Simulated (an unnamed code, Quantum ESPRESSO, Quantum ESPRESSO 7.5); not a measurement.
# Band edges of honeycomb GeSe, 1 layer under strain

Wanted: deformation of the bands of honeycomb GeSe, 1 layer, driven from Python.

Calculated with Quantum ESPRESSO 7.5; plane-wave DFT, PBE, GBRV ultrasoft pseudopotentials (geometry by the unnamed code with PAW datasets; geometry under PBE).

### 1. The starting structure

The cell holds 2 atoms: 1 Se and 1 Ge. Its edges and angles: a = 3.670 Å, b = 3.670 Å, c = 16.450 Å, α = 90.0°, β = 90.0°, γ = 120.0°. It derives from GeSe. Vacuum lies along c.

This sheet is a model structure: its symmetry is held, and its stability is not tested here.

### 2. Geometry from the unnamed code

The geometry comes first, from a plane-wave PAW code, so that the later runs on this slab share one structure.

input.yaml reads:

```yaml
crystal:
  lattice:
    - [3.67, 0.0, 0.0]
    - [-1.835, 3.1783132319, 0.0]
    - [0.0, 0.0, 16.45]
  atoms:
    - { symbol: Se, position: [0.6666666667, 0.3333333333, 0.4559270517] }
    - { symbol: Ge, position: [0.3333333333, 0.6666666667, 0.5440729483] }
kpoints:
  mp_grid: { grid: [12, 12, 1] }
hamiltonian:
  xc: pbe
scf:
  occupations: { method: fermi_dirac, width: 0.05 }
  convergence: { dr2_threshold: 1.0e-08 }
efield:
  axis: 3
  dipole_correction: true
  ramp_position: 0.97
  ramp_width: 0.04
relax:
  f_tol: 0.01
  cell: { fix: [c, alpha, beta] }
output:
  write_potential: true
  write_density: true
  volumetric_format: npy
```

The run is started by

```bash
$ dft run input.yaml --threads 2 --pin off --max-ram 4096MiB --backend cpu --events-out ev --progress --plain --runs-dir out
```

Numbers of over 12 decimals in the logs are rounded to 6 here.

The log of the run:

```text
Warning: relax.cell: scf.convergence.dr2_threshold = 1e-8 eV is looser than the 2e-10 eV advised for a relaxation that steers and ends on the stress (1e-10 eV for each atom of the cell: 2). What an SCF threshold leaves in a stress goes as its square root, and in the free energy as the threshold itself, and one threshold admits the most on a small cell: [figures from the program's tests cut] Set scf.convergence.dr2_threshold to 2e-10 eV or tighter. The threshold is an SCF's pass mark: one that does not reach it within its budget of iterations ends unconverged, or closes short of it on a stop that the run arms, and scf.convergence.dr2_threshold's page says what that costs each kind of run
Engine: dft, aarch64-unknown-linux-gnu
Pseudopotentials: kind: paw
Pseudopotential: Se, paw, valence charge 16, recommended cutoff 420 eV (normal), Se.paw
Pseudopotential: Ge, paw, valence charge 14, recommended cutoff 420 eV (normal), Ge.paw
Functional definition: PBE
  parameter kappa = 0.804
  parameter beta = 0.066725
  exchange = pbe_x(kappa = kappa, mu = beta*pi^2/3)
  correlation = pbe_c(beta = beta)
Crystal: 2 atoms, lattice volume = 191.880 Å³
Basis set: ecut = 420 eV, 3715 PW (Γ), exchange–correlation on 50×50×240 points (8 copies of the dense FFT grid, shifted against one another)
Bands: 19, of which v1, the nominal top of the filled ones, is band 15 counted from 1 (14 counted from 0)
Symmetry: 6 space group operations
Space group: P3m1 (ITA 156), of the structure as read, at distance tolerance 5.8e-5 Å
k-points: 19 of 144 (time reversal used)
Non-local potential: Se, projectors of the file, l = 0: 2, l = 1: 2, l = 2: 3, l = 3: 1
Non-local potential: Ge, projectors of the file, l = 0: 2, l = 1: 2, l = 2: 3, l = 3: 1
PAW form: soft (Blöchl's): semilocal exchange-correlation on the pseudo side does not see the compensation charge
PAW one-centre angular grid: Se, 590 points (default); XC on 64 Gauss nodes
PAW one-centre angular grid: Ge, 590 points (default); XC on 64 Gauss nodes
Initial density: superposition of atomic densities (neutral atoms: chi_scale 0, normalization atom), corrected by the library's trained network
Initial wavefunctions: pseudopotential atomic-orbital guess
Functional: x = pbe(κ = 0.804, μ = 0.219515), c = pbe(β = 0.066725)
SCF iter   1: F=—  HF=-9764.436930 eV  |F-HF|=—  |Δ(HF+E_count)|=         —  Δρ=1.03e-3  dr2=5.03e-3  ethr=1.77e-3  p=0.063 e·Å  D=5.96e-2 V/Å  ΔV_dip=-0.98 eV  dr2_dipole=2.24e-3  V_vac-E_F(+/−)=4.27/5.24 eV  ⟨swp⟩=6.6  Hψ=1881  notcnv=0
efield: sawtooth ramp at fractional position 0.9700 (set: `efield.ramp_position`, or a place that a band, a saddle search or an elastic batch's reference lends), width 0.0400; the density the first Hamiltonian is built on has a dipole p = 0.063 e·Å; the dipole correction subtracts the counter field D = 5.96e-2 V/Å, which shifts the + side's vacuum level by -0.98 eV against the − side's; the planar-averaged density in the ramp window peaks in size at 6.3e-5 e/Å³
preconditioner: auto → none  [insulator: Δε(μ)=2.322 eV  Ē_g=9.439 eV  σ=0.050 eV  W_gap=1.00  n_scr=16 (ndim 8)  ℏωp=8.5 eV  f_vac=0.689  D(μ)=0.00/eV (n_scr^D=0)  ε∞_Penn≈1.8]
SCF iter   2: F=—  HF=-9764.440033 eV  |F-HF|=—  |Δ(HF+E_count)|=   3.10e-3  Δρ=1.35e-3  dr2=2.23e-2  ethr=1.68e-5  p=0.029 e·Å  D=2.71e-2 V/Å  ΔV_dip=-0.45 eV  dr2_dipole=3.99e-3  V_vac-E_F(+/−)=4.49/4.94 eV  ⟨swp⟩=3.1  Hψ=770  notcnv=0
SCF iter   3: F=—  HF=-9764.437838 eV  |F-HF|=—  |Δ(HF+E_count)|=   2.20e-3  Δρ=6.61e-4  dr2=5.09e-3  ethr=1.68e-5  p=0.047 e·Å  D=4.44e-2 V/Å  ΔV_dip=-0.73 eV  dr2_dipole=1.85e-3  V_vac-E_F(+/−)=4.34/5.07 eV  ⟨swp⟩=2.8  Hψ=764  notcnv=0
SCF iter   4: F=—  HF=-9764.437336 eV  |F-HF|=—  |Δ(HF+E_count)|=   5.02e-4  Δρ=2.40e-4  dr2=4.01e-4  ethr=1.68e-5  p=0.037 e·Å  D=3.50e-2 V/Å  ΔV_dip=-0.58 eV  dr2_dipole=1.56e-4  V_vac-E_F(+/−)=4.38/4.96 eV  ⟨swp⟩=1.7  Hψ=426  notcnv=0
SCF iter   5: F=—  HF=-9764.437406 eV  |F-HF|=—  |Δ(HF+E_count)|=   7.00e-5  Δρ=6.25e-5  dr2=1.48e-5  ethr=1.34e-6  p=0.033 e·Å  D=3.08e-2 V/Å  ΔV_dip=-0.51 eV  dr2_dipole=4.44e-6  V_vac-E_F(+/−)=4.40/4.91 eV  ⟨swp⟩=1.8  Hψ=435  notcnv=0
SCF iter   6: F=—  HF=-9764.437435 eV  |F-HF|=—  |Δ(HF+E_count)|=   2.94e-5  Δρ=1.01e-5  dr2=2.04e-7  ethr=4.94e-8  p=0.032 e·Å  D=2.99e-2 V/Å  ΔV_dip=-0.49 eV  dr2_dipole=5.86e-9  V_vac-E_F(+/−)=4.40/4.89 eV  ⟨swp⟩=2.0  Hψ=491  notcnv=0
SCF iter   7: F=—  HF=-9764.437442 eV  |F-HF|=—  |Δ(HF+E_count)|=   6.72e-6  Δρ=3.14e-6  dr2=1.82e-8  ethr=6.80e-10  p=0.032 e·Å  D=2.98e-2 V/Å  ΔV_dip=-0.49 eV  dr2_dipole=1.44e-10  V_vac-E_F(+/−)=4.40/4.89 eV  ⟨swp⟩=2.5  Hψ=655  notcnv=0
SCF iter   8: F=-9764.437442 eV  HF=-9764.437442 eV  |F-HF|=1.56e-9  |Δ(HF+E_count)|=   2.88e-8  Δρ=5.92e-7  dr2=8.01e-10  ethr=3.33e-11  p=0.032 e·Å  D=2.98e-2 V/Å  ΔV_dip=-0.49 eV  dr2_dipole=2.73e-12  V_vac-E_F(+/−)=4.40/4.89 eV  ⟨swp⟩=8.2  Hψ=1948  notcnv=0
SCF 1 converged in 8 iterations: F = -9764.437442 eV  dr2 = 8.01e-10
  greatest PAW one-centre occupation: 1.000 electrons in one spin orbital (limit 2), on the Se atom at site 0 (counted from 0), in its partial waves of l = 2
relax step   1: F+E_penalty+E_count = -9764.43744178 eV  Δ(F+E_penalty+E_count) = +0.000e0 eV  max|allowed force component| = 7.666e-2 eV/Å  Δτ_max = 0.0000 Å  P = -0.062 GPa  Ω = 191.880 Å³  fix = [c, alpha, beta]  reactions: c -0.093 GPa  (8 SCF iters, accepted)
Crystal: 2 atoms, lattice volume = 192.191 Å³
Initial density: handed on by an earlier stage of this run
Initial wavefunctions: those handed on with the density
iter 1 solved again at ethr=3.03e-6 eV; its pass at ethr=3.10e-3 eV (dr2=9.10e-4 eV) is discarded
SCF iter   1: F=—  HF=-9764.437490 eV  |F-HF|=—  |Δ(HF+E_count)|=         —  Δρ=3.65e-4  dr2=9.11e-4  ethr=3.03e-6  p=0.032 e·Å  D=2.98e-2 V/Å  ΔV_dip=-0.49 eV  dr2_dipole=1.40e-4  V_vac-E_F(+/−)=4.39/4.88 eV  ⟨swp⟩=1.8  Hψ=1852  notcnv=0
efield: sawtooth ramp at fractional position 0.9700 (set: `efield.ramp_position`, or a place that a band, a saddle search or an elastic batch's reference lends), width 0.0400; the density the first Hamiltonian is built on has a dipole p = 0.032 e·Å; the dipole correction subtracts the counter field D = 2.98e-2 V/Å, which shifts the + side's vacuum level by -0.49 eV against the − side's; the planar-averaged density in the ramp window peaks in size at 1.6e-5 e/Å³
preconditioner: auto → none  [insulator: Δε(μ)=2.293 eV  Ē_g=9.494 eV  σ=0.050 eV  W_gap=1.00  n_scr=16 (ndim 8)  ℏωp=8.5 eV  f_vac=0.690  D(μ)=0.00/eV (n_scr^D=0)  ε∞_Penn≈1.8]
[...]
preconditioner: auto → none  [insulator: Δε(μ)=2.301 eV  Ē_g=9.488 eV  σ=0.050 eV  W_gap=1.00  n_scr=16 (ndim 8)  ℏωp=8.5 eV  f_vac=0.689  D(μ)=0.00/eV (n_scr^D=0)  ε∞_Penn≈1.8]
SCF iter   2: F=—  HF=-9764.437904 eV  |F-HF|=—  |Δ(HF+E_count)|=   1.34e-4  Δρ=3.07e-4  dr2=1.25e-3  ethr=8.66e-7  p=0.034 e·Å  D=3.24e-2 V/Å  ΔV_dip=-0.53 eV  dr2_dipole=3.19e-4  V_vac-E_F(+/−)=4.38/4.91 eV  ⟨swp⟩=2.0  Hψ=499  notcnv=0  recentre
SCF iter   3: F=—  HF=-9764.437724 eV  |F-HF|=—  |Δ(HF+E_count)|=   1.80e-4  Δρ=1.19e-4  dr2=6.90e-5  ethr=8.66e-7  p=0.030 e·Å  D=2.86e-2 V/Å  ΔV_dip=-0.47 eV  dr2_dipole=9.49e-6  V_vac-E_F(+/−)=4.41/4.89 eV  ⟨swp⟩=2.0  Hψ=416  notcnv=0
SCF iter   4: F=—  HF=-9764.437722 eV  |F-HF|=—  |Δ(HF+E_count)|=   2.33e-6  Δρ=3.80e-5  dr2=1.36e-6  ethr=2.30e-7  p=0.031 e·Å  D=2.91e-2 V/Å  ΔV_dip=-0.48 eV  dr2_dipole=1.81e-8  V_vac-E_F(+/−)=4.41/4.89 eV  ⟨swp⟩=2.0  Hψ=418  notcnv=0
SCF iter   5: F=—  HF=-9764.437729 eV  |F-HF|=—  |Δ(HF+E_count)|=   6.65e-6  Δρ=6.60e-6  dr2=5.80e-8  ethr=4.53e-9  p=0.031 e·Å  D=2.90e-2 V/Å  ΔV_dip=-0.48 eV  dr2_dipole=5.38e-10  V_vac-E_F(+/−)=4.41/4.88 eV  ⟨swp⟩=2.0  Hψ=456  notcnv=0
SCF iter   6: F=-9764.437729 eV  HF=-9764.437729 eV  |F-HF|=1.82e-10  |Δ(HF+E_count)|=  8.59e-10  Δρ=1.43e-6  dr2=1.86e-9  ethr=3.33e-11  p=0.031 e·Å  D=2.90e-2 V/Å  ΔV_dip=-0.48 eV  dr2_dipole=2.41e-11  V_vac-E_F(+/−)=4.41/4.88 eV  ⟨swp⟩=8.4  Hψ=2009  notcnv=0
SCF 3 converged in 6 iterations: F = -9764.437729 eV  dr2 = 1.86e-9
relax step   3: F+E_penalty+E_count = -9764.43772855 eV  Δ(F+E_penalty+E_count) = -2.868e-4 eV  max|allowed force component| = 1.240e-3 eV/Å  Δτ_max = 0.0037 Å  P = -0.007 GPa  Ω = 191.903 Å³  energy of the carried Pulay correction = -6.852e-7 eV  fix = [c, alpha, beta]  reactions: c -0.002 GPa  (6 SCF iters, accepted)
Initial wavefunctions: pseudopotential atomic-orbital guess (no wavefunctions were taken with the density)
iter 1 solved again at ethr=1.48e-7 eV; its pass at ethr=3.10e-3 eV (dr2=4.44e-5 eV) is discarded
SCF iter   1: F=—  HF=-9764.437248 eV  |F-HF|=—  |Δ(HF+E_count)|=         —  Δρ=3.54e-5  dr2=5.38e-8  ethr=1.48e-7  p=0.031 e·Å  D=2.90e-2 V/Å  ΔV_dip=-0.48 eV  dr2_dipole=9.64e-13  V_vac-E_F(+/−)=4.41/4.88 eV  ⟨swp⟩=3.5  Hψ=2800  notcnv=0
efield: sawtooth ramp at fractional position 0.9700 (set: `efield.ramp_position`, or a place that a band, a saddle search or an elastic batch's reference lends), width 0.0400; the density the first Hamiltonian is built on has a dipole p = 0.031 e·Å; the dipole correction subtracts the counter field D = 2.90e-2 V/Å, which shifts the + side's vacuum level by -0.48 eV against the − side's; the planar-averaged density in the ramp window peaks in size at 1.8e-5 e/Å³
preconditioner: auto → none  [insulator: Δε(μ)=2.305 eV  Ē_g=9.479 eV  σ=0.050 eV  W_gap=1.00  n_scr=16 (ndim 8)  ℏωp=8.5 eV  f_vac=0.689  D(μ)=0.00/eV (n_scr^D=0)  ε∞_Penn≈1.8]
SCF iter   2: F=—  HF=-9764.437561 eV  |F-HF|=—  |Δ(HF+E_count)|=   3.13e-4  Δρ=1.77e-5  dr2=1.63e-8  ethr=1.79e-10  p=0.031 e·Å  D=2.90e-2 V/Å  ΔV_dip=-0.48 eV  dr2_dipole=6.50e-10  V_vac-E_F(+/−)=4.41/4.89 eV  ⟨swp⟩=3.2  Hψ=657  notcnv=0
SCF iter   3: F=—  HF=-9764.437693 eV  |F-HF|=—  |Δ(HF+E_count)|=   1.33e-4  Δρ=6.23e-6  dr2=3.65e-8  ethr=3.33e-11  p=0.031 e·Å  D=2.90e-2 V/Å  ΔV_dip=-0.48 eV  dr2_dipole=9.87e-9  V_vac-E_F(+/−)=4.41/4.88 eV  ⟨swp⟩=13.2  Hψ=2462  notcnv=0  recentre
SCF iter   4: F=—  HF=-9764.437720 eV  |F-HF|=—  |Δ(HF+E_count)|=   2.68e-5  Δρ=2.69e-6  dr2=2.79e-8  ethr=5.43e-11  p=0.031 e·Å  D=2.90e-2 V/Å  ΔV_dip=-0.48 eV  dr2_dipole=5.45e-9  V_vac-E_F(+/−)=4.41/4.88 eV  ⟨swp⟩=2.7  Hψ=448  notcnv=0
SCF iter   5: F=-9764.437728 eV  HF=-9764.437728 eV  |F-HF|=1.36e-7  |Δ(HF+E_count)|=   8.07e-6  Δρ=2.37e-7  dr2=1.72e-10  ethr=3.33e-11  p=0.031 e·Å  D=2.90e-2 V/Å  ΔV_dip=-0.48 eV  dr2_dipole=4.62e-11  V_vac-E_F(+/−)=4.41/4.88 eV  ⟨swp⟩=8.5  Hψ=2193  notcnv=0
SCF 4 converged in 5 iterations: F = -9764.437728 eV  dr2 = 1.72e-10
relax step   4: F+E_penalty+E_count = -9764.43772850 eV  Δ(F+E_penalty+E_count) = +4.818e-8 eV  max|allowed force component| = 1.223e-3 eV/Å  Δτ_max = 0.0000 Å  P = -0.007 GPa  Ω = 191.903 Å³  fix = [c, alpha, beta]  reactions: c -0.001 GPa  stress off target by 9.49e-3 GPa on what of the cell is left free  SCF on the basis re-selected at this cell (its energy is not comparable with the rows above)  (5 SCF iters)
basis re-selected at this cell: Δ(F+E_penalty+E_count) = +4.818e-8 eV, ΔP = +0.000 GPa vs the last step (what re-selecting the basis moved, of the pressure what is left beyond the Pulay correction that the steps carried, after the strain that the cell walked since its last selection, with what the two solves' SCF thresholds leave and, on support functions, any second-order correction that the steps lacked; it is no m [...]
WARN: The output density's exchange-correlation potential varies sharply where the density is thin. Do not read a vacuum level from v_tot or v_xc, or from such a field of the output density. On a cell that repeats whose density bears no net charge and no dipole along the vacuum's axis use v_es (v_loc + v_h of the components); under efield.dipole_correction with no amplitude use v_es + v_field, which holds any externa [...]
SCF converged after 5 iterations
Free energy (F): -9764.437728 eV
Harris-Foulkes:  -9764.437728 eV  (|F-HF|=1.36e-7)
Internal energy: -9764.437728 eV  (E = F + TS)
E sigma→0 (E₀):  -9764.437728 eV
Fermi energy:    -1.382043 eV
Dipole field:    D = 0.028995 V/Å  (p = 0.030750 e·Å, saw-weighted, corrected)
Work function:   Φ+ = 4.4080 eV   Φ− = 4.8849 eV
Levels:          The Fermi level and band energies are counted from a zero that moves with the ramp; work functions are not
--- Per-component energies (eV) ---
  E_band       = -826.998260
  E_kinetic    = 226.970047
  E_local      = -17605.478150  (includes V_loc(G=0)·N_el)
  E_nonlocal   = -180.816391
  E_hartree    = 8489.888526
  E_xc         = -178.724046
  E_vxc        = -161.057849  (∫ρ·V_xc dr)
  E_paw        = -3926.964922  (= ΣΔE_a)
  E_vpaw       = -86.293007  (= ΣTr[D̂ρ^β])
  E_aug_tail   = -0.000298  (compensation charges beyond the density's cutoff)
  E_efield     = 0.000446  (sawtooth field / dipole correction)
  E_vefield    = -0.100374  (∫n·V_field dr)
  E_ewald      = 3410.687060
  E_smearing   = -0.000000  (= −TS)
  E_closure    = -0.000000  (closes the sum)
  Σ components = -9764.437728   (vs F -9764.437728, Δ=0.00e0)
--- Forces (eV/Å), atoms counted from 1 ---
  atom   1  Se    -0.00000000     0.00000000     0.00122171
  atom   2  Ge     0.00000000     0.00000000    -0.00122459
  max |Σ_I F_I| component: 2.88e-6 eV/Å
--- Stress (GPa, compression-positive) ---
       -0.009493       0.000000       0.000000
        0.000000      -0.009493      -0.000000
        0.000000      -0.000000      -0.001464
  P = ⅓ Tr σ = -0.0068 GPa (-0.068 kbar)
--- Band table (eV; the first three rows and the last of 19) ---
  k-point 0: bands = [... 11 lower, -8.8690, -2.7906, -2.6444, -2.6444, -0.0657, 2.0405, 2.0405, 2.7543]
  k-point 1: bands = [... 11 lower, -8.8490, -3.3217, -2.7768, -2.6782, 0.3723, 1.8033, 2.1632, 2.8749]
  k-point 2: bands = [... 11 lower, -8.8242, -4.3578, -3.0968, -2.6081, 0.4239, 1.9028, 2.4086, 3.2124]
  k-point 18: bands = [... 11 lower, -9.7329, -6.1759, -4.5818, -3.4598, 0.0187, 2.0345, 2.7258, 6.0008]
--- Relaxed structure (3 steps of the walk, 2 accepted, 1 SCFs on fresh bases) ---
  F+E_penalty+E_count = -9764.43772850 eV   max|allowed force component| = 1.223e-3 eV/Å   (the final SCF, on the basis selected at the relaxed cell)
  cell:  # Å, volume = 191.9028 Å³
    - [3.670223, 0, 0]
    - [-1.835111, 3.178506, 0]
    - [0, 0, 16.45]
  atoms:
    - { symbol: Se, position: [0.666667, 0.333333, 0.456154] }
    - { symbol: Ge, position: [0.333333, 0.666667, 0.543846] }
```

The job ended after 9.9 s (2 threads of Arm Neoverse V2, shared host; peak memory 0.42 GiB; 19 s of CPU time).

Little changed from the start: no atom moved by 0.005 Å and no cell edge by 0.1 %.

Numbers from this step:

| Item | Value |
| --- | --- |
| free energy | -9764.4377 eV |
| Fermi energy | -1.382 eV |
| gap by band count | 2.305 eV |
| symmetry operations | 6 |
| dipole along the normal | 0.03075 e·Å |
| vacuum level at the upper face over a Fermi level inside the gap | 4.408 eV |
| vacuum level at the lower face over a Fermi level inside the gap | 4.885 eV |

[end of part 1 of 2]

[Logs are printed without paths, hosts, clocks, repeated set-up lines and the standing remarks that a program may print on its own settings, such as how far it seeks lower states.]

[Hosts, paths, dates, database ids (printed as entryN), source tags and the programs' standing remarks are cut or masked in the printed files.]

[Maps of the electrostatic potential energy from the unnamed code leave out the sawtooth potential of an applied field or a dipole correction, so their vacuum need not be flat; planar profiles and work functions include it.]
